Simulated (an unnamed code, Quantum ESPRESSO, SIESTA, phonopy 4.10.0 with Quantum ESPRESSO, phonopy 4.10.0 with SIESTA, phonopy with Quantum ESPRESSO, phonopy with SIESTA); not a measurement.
**BaBe (Pm-3m): what a setting does to phonons from forces**

Wanted: convergence of finite-displacement phonons of BaBe (Pm-3m).

Method: DFT PBE, plane waves, GBRV ultrasoft pseudopotentials (first level), in Quantum ESPRESSO 7.5.

The structure was built from a prototype and need not be the compound's stable phase.

### Step 1. The structure

The structure is cubic, space group Pm-3m (No. 221). Conventional cell: a = 4.071 Å, b = 4.071 Å, c = 4.071 Å, α = 90.00°, β = 90.00°, γ = 90.00°. Nearest to Ba lie 8 Be at 3.53 Å. Nearest to Be lie 8 Ba at 3.53 Å. Farther neighbours are not listed.

### Step 2. A probe with smearing

A cheap run with smearing and empty bands tells whether the crystal has a gap, which sets the smearing width and the k meshes later on.

This step: DFT PBE, scalar-relativistic, plane waves, PAW; PAW set soft_1 (unnamed code).

File input.yaml:

```yaml
crystal:
  lattice:
    - [4.07062084, 0.0, 0.0]
    - [0.0, 4.07062084, 0.0]
    - [0.0, 0.0, 4.07062084]
  atoms:
    - { symbol: Ba, position: [0.0, 0.0, 0.0] }
    - { symbol: Be, position: [0.5, 0.5, 0.5] }
kpoints:
  mp_grid: { grid: [4, 4, 4] }
hamiltonian:
  xc: pbe
  pseudopotentials: { kind: paw, paw: { folder: soft_1 } }
scf:
  occupations: { method: gaussian, width: 0.1 }
output:
  forces: true
  stress: true
  eigenvalues: true
```

Command:

```
dft run input.yaml --threads 4 --pin off --max-ram 9216MiB --backend cpu --events-out ev --progress --plain --runs-dir out
```

Numbers of over 12 decimals in the logs are rounded to 6 here.

Output:

```text
Engine: dft, aarch64-unknown-linux-gnu
Pseudopotentials: kind: paw
Pseudopotential: Ba, paw, valence charge 10, recommended cutoff 420 eV (normal), soft_1/Ba.paw
Pseudopotential: Be, paw, valence charge 2, recommended cutoff 420 eV (normal), soft_1/Be.paw
Functional definition: PBE
  parameter kappa = 0.804
  parameter beta = 0.066725
  exchange = pbe_x(kappa = kappa, mu = beta*pi^2/3)
  correlation = pbe_c(beta = beta)
Crystal: 2 atoms, lattice volume = 67.450 Å³
Basis set: ecut = 420 eV, 1357 PW (Γ), exchange–correlation on 60×60×60 points (8 copies of the dense FFT grid, shifted against one another)
Bands: 10, of which v1, the nominal top of the filled ones, is band 6 counted from 1 (5 counted from 0)
Symmetry: 48 space group operations
Space group: Pm-3m (ITA 221), of the structure as read, at distance tolerance 4.1e-5 Å
k-points: 10 of 64
Non-local potential: Ba, projectors of the file, l = 0: 3, l = 1: 2, l = 2: 2, l = 3: 2
[...]
E_smearing   = -0.011021  (= −TS)
  E_closure    = -0.000000  (closes the sum)
  Σ components = -6041.192091   (vs F -6041.192091, Δ=0.00e0)
--- Forces (eV/Å), atoms counted from 1 ---
  atom   1  Ba    -0.00000000     0.00000000     0.00000000
  atom   2  Be     0.00000000     0.00000000     0.00000000
  max |Σ_I F_I| component: 2.22e-31 eV/Å
--- Stress (GPa, compression-positive) ---
       -2.386087      -0.000000       0.000000
       -0.000000      -2.386087       0.000000
        0.000000       0.000000      -2.386087
  P = ⅓ Tr σ = -2.3861 GPa (-23.861 kbar)
--- Band table (eV; the first three rows and the last of 10) ---
  k-point 0: bands = ["-22.0695", "-7.0235", "-7.0235", "-7.0235", "1.6733", "6.7396", "6.7396", "8.8122", "8.8122", "8.8122"]
  k-point 1: bands = ["-22.0476", "-7.3449", "-6.9923", "-6.9923", "2.3751", "6.0650", "7.0579", "8.0658", "8.0658", "9.3078"]
  k-point 2: bands = ["-22.0255", "-7.6378", "-6.9607", "-6.9607", "3.7773", "4.3134", "7.4896", "7.5152", "7.5152", "10.9432"]
  k-point 9: bands = ["-21.9418", "-7.4349", "-7.4349", "-7.4349", "4.8794", "4.8794", "4.8794", "5.2736", "11.7530", "11.7530"]
[key lines of the parts left out:]
SCF converged after 7 iterations
Free energy (F): -6041.192091 eV
Fermi energy:    5.980117 eV
```

Elapsed: 0.39 s, on 4 threads of Arm Neoverse V1, shared host; peak memory 0.3 GiB; 1 s of CPU time.

Worked out from the results:

| Quantity | Value |
| --- | --- |
| pressure | -2.386 GPa |
| volume per atom | 33.73 Å³ |
| gap on the k-mesh | 0 eV |

No gap opens on this mesh, so smearing is kept; the start stands at -2.4 GPa.

### Step 3. The level's own cell, Quantum ESPRESSO PBE

A level has its own equilibrium cell, which is sought here; levels that aren't relaxed below take the first one's cell. Plane waves with GBRV ultrasoft potentials: the basis doesn't move with the atoms and converges with the cutoff.

This step: DFT PBE, plane waves, GBRV ultrasoft pseudopotentials (Quantum ESPRESSO 7.5).

File relax.py:

```python
import os
import numpy as np
from ase.io import read, write
from ase.calculators.espresso import Espresso, EspressoProfile
from ase.constraints import FixSymmetry
from ase.optimize import BFGS
from ase.filters import FrechetCellFilter

def calculator(label):
    return Espresso(profile=EspressoProfile(command='mpirun -n 4 pw.x -nk 4', pseudo_dir=os.path.abspath('pseudo')), directory=label,
                    pseudopotentials={'Ba': 'Ba.upf', 'Be': 'Be.upf'}, kpts=(10, 10, 10),
                    input_data=dict(ecutwfc=61.0, ecutrho=366.0, occupations='smearing', smearing='fd', degauss=0.00735, conv_thr=1e-10,
                                    mixing_beta=0.7, electron_maxstep=200, tprnfor=True, tstress=True, disk_io='none'))

atoms = read('POSCAR')
atoms.set_constraint(FixSymmetry(atoms, symprec=1e-3))
atoms.calc = calculator('relax')
opt = BFGS(FrechetCellFilter(atoms), trajectory='relax.traj')
if not opt.run(fmax=0.002, steps=80):
    raise RuntimeError('relaxation not converged')
print('cell', atoms.cell.cellpar().round(4), 'volume per atom', round(atoms.get_volume() / len(atoms), 4))
```

File POSCAR:

```
Ba Be
 1.0000000000000000
     4.0706208400000001    0.0000000000000000    0.0000000000000000
     0.0000000000000000    4.0706208400000001    0.0000000000000000
     0.0000000000000000    0.0000000000000000    4.0706208400000001
 Ba  Be 
   1   1
Direct
  0.0000000000000000  0.0000000000000000  0.0000000000000000
  0.5000000000000000  0.5000000000000000  0.5000000000000000
```

Command:

```
python relax.py
```

Output:

```text
[clock times left out]
Step          Energy          fmax
BFGS:    0    -1339.272522        0.360617
BFGS:    1    -1339.277832        0.331232
BFGS:    2    -1339.304610        0.027628
BFGS:    3    -1339.304815        0.001815
cell [ 3.9528  3.9528  3.9528 90.     90.     90.    ] volume per atom 30.8801
```

The steps of the relaxation:

```tsv
step	energy less that of the first step (eV)	volume (Å³)
1	0.0000	67.45
2	-0.0053	66.93
3	-0.0321	61.35
4	-0.0323	61.76
```

```tsv
conventional cell, symmetrised	before	after	change
a (Å)	4.071	3.953	-2.9 %
b (Å)	4.071	3.953	-2.9 %
c (Å)	4.071	3.953	-2.9 %
volume (Å³/atom)	33.73	30.88	-8.4 %
```

Final coordinates:

```xyz
2
Lattice="3.9528 0.0000 0.0000 0.0000 3.9528 0.0000 0.0000 0.0000 3.9528" Properties=species:S:1:pos:R:3 pbc="T T T"
Ba    0.0000    0.0000    0.0000
Be    1.9764    1.9764    1.9764
```

Numbers from this step:

| Quantity | Value |
| --- | --- |
| volume per atom | 30.88 Å³ |

The cutoff is raised for this step, since the stress converges more slowly than the forces and a low one would shrink the cell.

### Step 4. Forces on displaced atoms, Quantum ESPRESSO PBE (own cell)

At the zone centre all cells move alike, so single atoms of the unit cell are moved, by 0.02 Å along the few directions that symmetry leaves unlike. A plane-wave run of another program serves as the yardstick of the series.

File forces.py:

```python
import os
import numpy as np
from ase.io import read, write
from ase.calculators.espresso import Espresso, EspressoProfile
from glob import glob

def calculator(label):
    return Espresso(profile=EspressoProfile(command='mpirun -n 4 pw.x -nk 4', pseudo_dir=os.path.abspath('pseudo')), directory=label,
                    pseudopotentials={'Ba': 'Ba.upf', 'Be': 'Be.upf'}, kpts=(10, 10, 10),
                    input_data=dict(ecutwfc=45.0, ecutrho=270.0, occupations='smearing', smearing='fd', degauss=0.00735, conv_thr=1e-10,
                                    mixing_beta=0.7, electron_maxstep=200, tprnfor=True, tstress=False, disk_io='none'))

forces = []
for name in sorted(glob('POSCAR-*')):
    atoms = read(name, format='vasp')
    atoms.calc = calculator(name.replace('POSCAR', 'disp'))
    forces.append(atoms.get_forces())
    print(name, 'energy', round(atoms.get_potential_energy(), 6), 'eV  largest force', round(float(abs(forces[-1]).max()), 5), 'eV/A', flush=True)
np.save('forces.npy', np.array(forces))
```

File POSCAR:

```
Ba Be
 1.0000000000000000
     3.9527833999999999    0.0000000000000000    0.0000000000000000
     0.0000000000000000    3.9527833999999999    0.0000000000000000
     0.0000000000000000    0.0000000000000000    3.9527833999999999
 Ba  Be 
   1   1
Direct
  0.0000000000000000  0.0000000000000000  0.0000000000000000
  0.4999999999999999  0.4999999999999999  0.4999999999999999
```

File displace.py:

```python
import phonopy
from phonopy.interface.calculator import read_crystal_structure, write_supercells_with_displacements

cell, info = read_crystal_structure('POSCAR', interface_mode='vasp')
ph = phonopy.Phonopy(cell, supercell_matrix=[1, 1, 1], primitive_matrix='P')
ph.generate_displacements(distance=0.02)
write_supercells_with_displacements('vasp', ph.supercell, ph.supercells_with_displacements)
ph.save('phonopy_disp.yaml')
print(len(ph.supercells_with_displacements), 'displaced supercells of', len(ph.supercell), 'atoms')
```

Command:

```
python displace.py
python forces.py
```

Output:

```text
POSCAR-001 energy -1339.302019 eV  largest force 0.03765 eV/A
POSCAR-002 energy -1339.301993 eV  largest force 0.03879 eV/A
```

The largest force component is 0.039 eV/Å. The forces are taken at 45 Ry, well under the cutoff of the relaxation, so they carry a larger basis error.

### Step 5. Force constants by phonopy, Quantum ESPRESSO PBE (own cell)

Forces over shifts give the constants, symmetry fills in the rest, and the drift of the forces is removed so that the acoustic modes vanish at Γ.

File phonons.py:

```python
import numpy as np
import phonopy

ph = phonopy.load('phonopy_disp.yaml', produce_fc=False, is_nac=False)
f = np.load('forces.npy')
ph.forces = f - f.mean(axis=1, keepdims=True)
ph.produce_force_constants()
ph.symmetrize_force_constants()
ph.run_qpoints([[0, 0, 0]])
print('THz', np.round(ph.qpoints.frequencies[0], 3))
ph.set_irreps([0, 0, 0], degeneracy_tolerance=0.05)
ph.show_irreps()
```

Command:

```
python phonons.py
```

Output:

```text
THz [-0.     0.     0.     7.432  7.432  7.432]

-------------------------------
  Irreducible representations
-------------------------------
q-point: [0. 0. 0.]
Point group: m-3m
Point group at q-point: m-3m

Original rotation matrices:

     1         2         3         4         5         6
 --------  --------  --------  --------  --------  --------
  1  0  0  -1  0  0   0 -1  0   0  1  0  -1  0  0   1  0  0
  0  1  0   0 -1  0   1  0  0  -1  0  0   0 -1  0   0  1  0
  0  0  1   0  0 -1   0  0  1   0  0 -1   0  0  1   0  0 -1

     7         8         9        10        11        12
 --------  --------  --------  --------  --------  --------
  0  1  0   0 -1  0   1  0  0  -1  0  0   0 -1  0   0  1  0
 -1  0  0   1  0  0   0 -1  0   0  1  0  -1  0  0   1  0  0
  0  0  1   0  0 -1   0  0 -1   0  0  1   0  0 -1   0  0  1

    13        14        15        16        17        18
 --------  --------  --------  --------  --------  --------
 -1  0  0   1  0  0   0  1  0   0 -1  0   0  0  1   0  0 -1
  0  1  0   0 -1  0   1  0  0  -1  0  0   1  0  0  -1  0  0
  0  0 -1   0  0  1   0  0 -1   0  0  1   0  1  0   0 -1  0

    19        20        21        22        23        24
 --------  --------  --------  --------  --------  --------
  0  0  1   0  0 -1   0  0  1   0  0 -1   0  0  1   0  0 -1
  0 -1  0   0  1  0  -1  0  0   1  0  0   0  1  0   0 -1  0
  1  0  0  -1  0  0   0 -1  0   0  1  0  -1  0  0   1  0  0

    25        26        27        28        29        30
 --------  --------  --------  --------  --------  --------
  0  0 -1   0  0  1   0  0 -1   0  0  1   0  0 -1   0  0  1
  1  0  0  -1  0  0   0 -1  0   0  1  0  -1  0  0   1  0  0
  0 -1  0   0  1  0  -1  0  0   1  0  0   0  1  0   0 -1  0

    31        32        33        34        35        36
 --------  --------  --------  --------  --------  --------
  0  0 -1   0  0  1   0  1  0   0 -1  0   1  0  0  -1  0  0
[...]
37        38        39        40        41        42
 --------  --------  --------  --------  --------  --------
[...]
43        44        45        46        47        48
 --------  --------  --------  --------  --------  --------
[...]
Transformation matrix:

 1.000  0.000  0.000
 0.000  1.000  0.000
 0.000  0.000  1.000

Rotation matrices after transformation matrix:

     E         i        C4        S4       C4^2       sgh
 --------  --------  --------  --------  --------  --------
[...]
C4        S4       C4^2       sgh       C2        sgd
 --------  --------  --------  --------  --------  --------
[...]
C4^2       sgh       C2        sgd       C3        S6
 --------  --------  --------  --------  --------  --------
[...]
C2        sgd       C3        S6        C4        S4
 --------  --------  --------  --------  --------  --------
[...]
C3        S6        C2        sgd       C3        S6
 --------  --------  --------  --------  --------  --------
[...]
C4        S4        C3        S6        C4        S4
 --------  --------  --------  --------  --------  --------
[...]
0  1  0   0 -1  0   0  0  1   0  0 -1   0  0  1   0  0 -1
  1  0  0  -1  0  0   1  0  0  -1  0  0   0 -1  0   0  1  0

    C3        S6        C2        sgd       C3        S6
 --------  --------  --------  --------  --------  --------
  0 -1  0   0  1  0  -1  0  0   1  0  0   0 -1  0   0  1  0
  0  0  1   0  0 -1   0  0  1   0  0 -1   0  0 -1   0  0  1
 -1  0  0   1  0  0   0  1  0   0 -1  0   1  0  0  -1  0  0

    C2        sgd       C3        S6        C4        S4
 --------  --------  --------  --------  --------  --------
 -1  0  0   1  0  0   0  1  0   0 -1  0   1  0  0  -1  0  0
  0  0 -1   0  0  1   0  0 -1   0  0  1   0  0 -1   0  0  1
  0 -1  0   0  1  0  -1  0  0   1  0  0   0  1  0   0 -1  0

Character table:

  1 (  -0.000): T1u
    ( 3,   0.0) ( 3, 180.0) ( 1,   0.0) ( 1, 180.0) ( 1, 180.0) ( 1,   0.0)
    ( 1,   0.0) ( 1, 180.0) ( 1, 180.0) ( 1,   0.0) ( 1, 180.0) ( 1,   0.0)
    ( 1, 180.0) ( 1,   0.0) ( 1, 180.0) ( 1,   0.0) ( 0,   0.0) ( 0,   0.0)
    ( 1, 180.0) ( 1,   0.0) ( 0,   0.0) ( 0,   0.0) ( 1,   0.0) ( 1, 180.0)
    ( 0,   0.0) ( 0,   0.0) ( 1, 180.0) ( 1,   0.0) ( 0,   0.0) ( 0,   0.0)
    ( 1,   0.0) ( 1, 180.0) ( 0,   0.0) ( 0,   0.0) ( 1,   0.0) ( 1, 180.0)
    ( 0,   0.0) ( 0,   0.0) ( 1, 180.0) ( 1,   0.0) ( 0,   0.0) ( 0,   0.0)
    ( 1, 180.0) ( 1,   0.0) ( 0,   0.0) ( 0,   0.0) ( 1,   0.0) ( 1, 180.0)

  4 (   7.432): T1u
    ( 3,   0.0) ( 3, 180.0) ( 1,   0.0) ( 1, 180.0) ( 1, 180.0) ( 1,   0.0)
    ( 1,   0.0) ( 1, 180.0) ( 1, 180.0) ( 1,   0.0) ( 1, 180.0) ( 1,   0.0)
    ( 1, 180.0) ( 1,   0.0) ( 1, 180.0) ( 1,   0.0) ( 0,   0.0) ( 0,   0.0)
    ( 1, 180.0) ( 1,   0.0) ( 0,   0.0) ( 0,   0.0) ( 1,   0.0) ( 1, 180.0)
    ( 0,   0.0) ( 0,   0.0) ( 1, 180.0) ( 1,   0.0) ( 0,   0.0) ( 0,   0.0)
    ( 1,   0.0) ( 1, 180.0) ( 0,   0.0) ( 0,   0.0) ( 1,   0.0) ( 1, 180.0)
    ( 0,   0.0) ( 0,   0.0) ( 1, 180.0) ( 1,   0.0) ( 0,   0.0) ( 0,   0.0)
    ( 1, 180.0) ( 1,   0.0) ( 0,   0.0) ( 0,   0.0) ( 1,   0.0) ( 1, 180.0)
```

Worked out from the results:

```
highest optical zone-centre mode (no LO-TO term) : 247.9 cm⁻¹
lowest optical zone-centre mode                  : 247.9 cm⁻¹
```

No LO-TO term; unit eigenvectors of the mass-weighted matrix. The modes at Γ (shares of kinetic energy by element, %):

```tsv
mode	frequency (cm⁻¹)	symmetry	Ba %	Be %
1	0.0	T1u	94	6
2	0.0	T1u	94	6
3	0.0	T1u	94	6
4	247.9	T1u	6	94
5	247.9	T1u	6	94
6	247.9	T1u	6	94
```

Displacements in mode 5 (247.9 cm⁻¹), the largest set to 1:
```
Ba1  0.00  0.00 -0.07
Be2  0.00  0.00  1.00
```

The lowest optical mode at Γ lies at 248 cm⁻¹.

### Step 6. Displaced cells, shift 0.02 Å

A small shift can drown in the noise of the forces and a large one picks up anharmonic terms, so the shift is scanned. Strictly confined atomic orbitals (DZ) keep the basis small; forces then carry an error of the basis and a ripple from the real-space grid.

This step: DFT PBE, numerical atomic orbitals (DZ), PseudoDojo norm-conserving pseudopotentials converted to PSML (SIESTA 5.4.2).

File forces.py:

```python
import os
import numpy as np
from ase.io import read, write
from ase.units import Rydberg
from ase.calculators.siesta import Siesta
from ase.calculators.siesta.parameters import Species
from glob import glob

def calculator(label):
    return Siesta(label='siesta', directory=label, command='mpirun -n 4 siesta < PREFIX.fdf > PREFIX.out', xc='PBE', basis_set='DZ',
                  energy_shift=0.002 * Rydberg, mesh_cutoff=800 * Rydberg, spin='non-polarized', pseudo_path=os.path.abspath('pseudo'), symlink_pseudos=True,
                  species=[Species(symbol=e, basis_set='DZ', pseudopotential=e + '.psml') for e in ['Ba', 'Be']],
                  fdf_arguments={'kgrid.MonkhorstPack': ['10 0 0 0.0', '0 10 0 0.0', '0 0 10 0.0'], 'SCF.DM.Tolerance': 1e-6, 'MaxSCFIterations': 200, 'SCF.MustConverge': True,
                                 'ElectronicTemperature': '0.1 eV', 'SCF.Mixer.Weight': 0.2, 'SCF.Mixer.History': 8, 'Diag.ParallelOverK': True, 'PAO.Polarization.NonPerturbative': True,
                                 'Grid.CellSampling': ['0.5 0.5 0.0', '0.5 0.0 0.5', '0.0 0.5 0.5']})

forces = []
for name in sorted(glob('POSCAR-*')):
    atoms = read(name, format='vasp')
    atoms.calc = calculator(name.replace('POSCAR', 'disp'))
    forces.append(atoms.get_forces())
    print(name, 'energy', round(atoms.get_potential_energy(), 6), 'eV  largest force', round(float(abs(forces[-1]).max()), 5), 'eV/A', flush=True)
np.save('forces.npy', np.array(forces))
```

POSCAR is that of step 4.

displace.py is that of step 4.

Command:

```
python displace.py
python forces.py
```

Output:

```text
POSCAR-001 energy -1134.01419 eV  largest force 0.08274 eV/A
POSCAR-002 energy -1134.014187 eV  largest force 0.08275 eV/A
```

The largest force component is 0.083 eV/Å.

### Step 7. From forces to phonons, shift 0.02 Å

phonons.py is that of step 5.

Command:

```
python phonons.py
```

Output:

```text
THz [-0.    -0.     0.    10.932 10.932 10.932]

-------------------------------
  Irreducible representations
-------------------------------
q-point: [0. 0. 0.]
Point group: m-3m
Point group at q-point: m-3m

Original rotation matrices:

     1         2         3         4         5         6
 --------  --------  --------  --------  --------  --------
  1  0  0  -1  0  0   0 -1  0   0  1  0  -1  0  0   1  0  0
  0  1  0   0 -1  0   1  0  0  -1  0  0   0 -1  0   0  1  0
  0  0  1   0  0 -1   0  0  1   0  0 -1   0  0  1   0  0 -1

     7         8         9        10        11        12
 --------  --------  --------  --------  --------  --------
[...]
13        14        15        16        17        18
 --------  --------  --------  --------  --------  --------
[...]
37        38        39        40        41        42
[...]
43        44        45        46        47        48
[...]
Transformation matrix:

 1.000  0.000  0.000
 0.000  1.000  0.000
 0.000  0.000  1.000

[...]
C4        S4       C4^2       sgh       C2        sgd
[...]
C4^2       sgh       C2        sgd       C3        S6
[...]
C2        sgd       C3        S6        C4        S4
[...]
C3        S6        C2        sgd       C3        S6
[...]
C4        S4        C3        S6        C4        S4
[...]
C3        S6        C2        sgd       C3        S6
 --------  --------  --------  --------  --------  --------
[...]
C2        sgd       C3        S6        C4        S4
 --------  --------  --------  --------  --------  --------
[...]
0  0 -1   0  0  1   0  0 -1   0  0  1   0  0 -1   0  0  1
  0 -1  0   0  1  0  -1  0  0   1  0  0   0  1  0   0 -1  0

Character table:

  1 (  -0.000): T1u
    ( 3,   0.0) ( 3, 180.0) ( 1,   0.0) ( 1, 180.0) ( 1, 180.0) ( 1,   0.0)
    ( 1,   0.0) ( 1, 180.0) ( 1, 180.0) ( 1,   0.0) ( 1, 180.0) ( 1,   0.0)
    ( 1, 180.0) ( 1,   0.0) ( 1, 180.0) ( 1,   0.0) ( 0,   0.0) ( 0,   0.0)
[...]
4 (  10.932): T1u
[...]
( 0,   0.0) ( 0,   0.0) ( 1, 180.0) ( 1,   0.0) ( 0,   0.0) ( 0,   0.0)
    ( 1, 180.0) ( 1,   0.0) ( 0,   0.0) ( 0,   0.0) ( 1,   0.0) ( 1, 180.0)
```

The highest optical mode goes from 248 cm⁻¹ in the first run to 365 cm⁻¹ in the same cell.

### Step 8. Side by side: Quantum ESPRESSO PBE GBRV ultrasoft 45 (own cell) and SIESTA PBE DZ, shift 0.02 A

Both runs label their modes, so like is set beside like.

Numbers from this step:

| Item | Value |
| --- | --- |
| root-mean-square difference | 116.8 cm⁻¹ |
| largest difference | 116.8 cm⁻¹ |

Optical modes, paired by symmetry label. Frequencies side by side, by row:

```tsv
q (reciprocal lattice)	mode	Quantum ESPRESSO PBE GBRV ultrasoft 45 (own cell) (cm⁻¹)	SIESTA PBE DZ, shift 0.02 A (cm⁻¹)
0 0 0	4	247.9	364.6
0 0 0	5	247.9	364.6
0 0 0	6	247.9	364.6
```

The largest difference on the solved modes is 116.8 cm⁻¹, 47 % of the first level's highest frequency, on a mode that goes from 248 to 365 cm⁻¹.

### Step 9. Displaced cells, shift 0.001 Å

forces.py is that of step 6.

POSCAR is that of step 6.

Changes to displace.py since step 6:

```diff
@@ -5,3 +5,3 @@
 ph = phonopy.Phonopy(cell, supercell_matrix=[1, 1, 1], primitive_matrix='P')
-ph.generate_displacements(distance=0.02)
+ph.generate_displacements(distance=0.001)
 write_supercells_with_displacements('vasp', ph.supercell, ph.supercells_with_displacements)
```

Command:

```
python displace.py
python forces.py
```

Output:

```text
POSCAR-001 energy -1134.014999 eV  largest force 0.00402 eV/A
POSCAR-002 energy -1134.014999 eV  largest force 0.00443 eV/A
```

The largest force components lie between 0.0040 and 0.0044 eV/Å; forces this small want a tight SCF.

[end of part 1 of 3]

[Host names and launcher messages were left out of these logs when they were recorded.]

[Logs are printed without paths, hosts, clocks, repeated set-up lines and the standing remarks that a program may print on its own settings, such as how far it seeks lower states.]

[Hosts, paths, dates, database ids (printed as entryN), source tags and the programs' standing remarks are cut or masked in the printed files.]
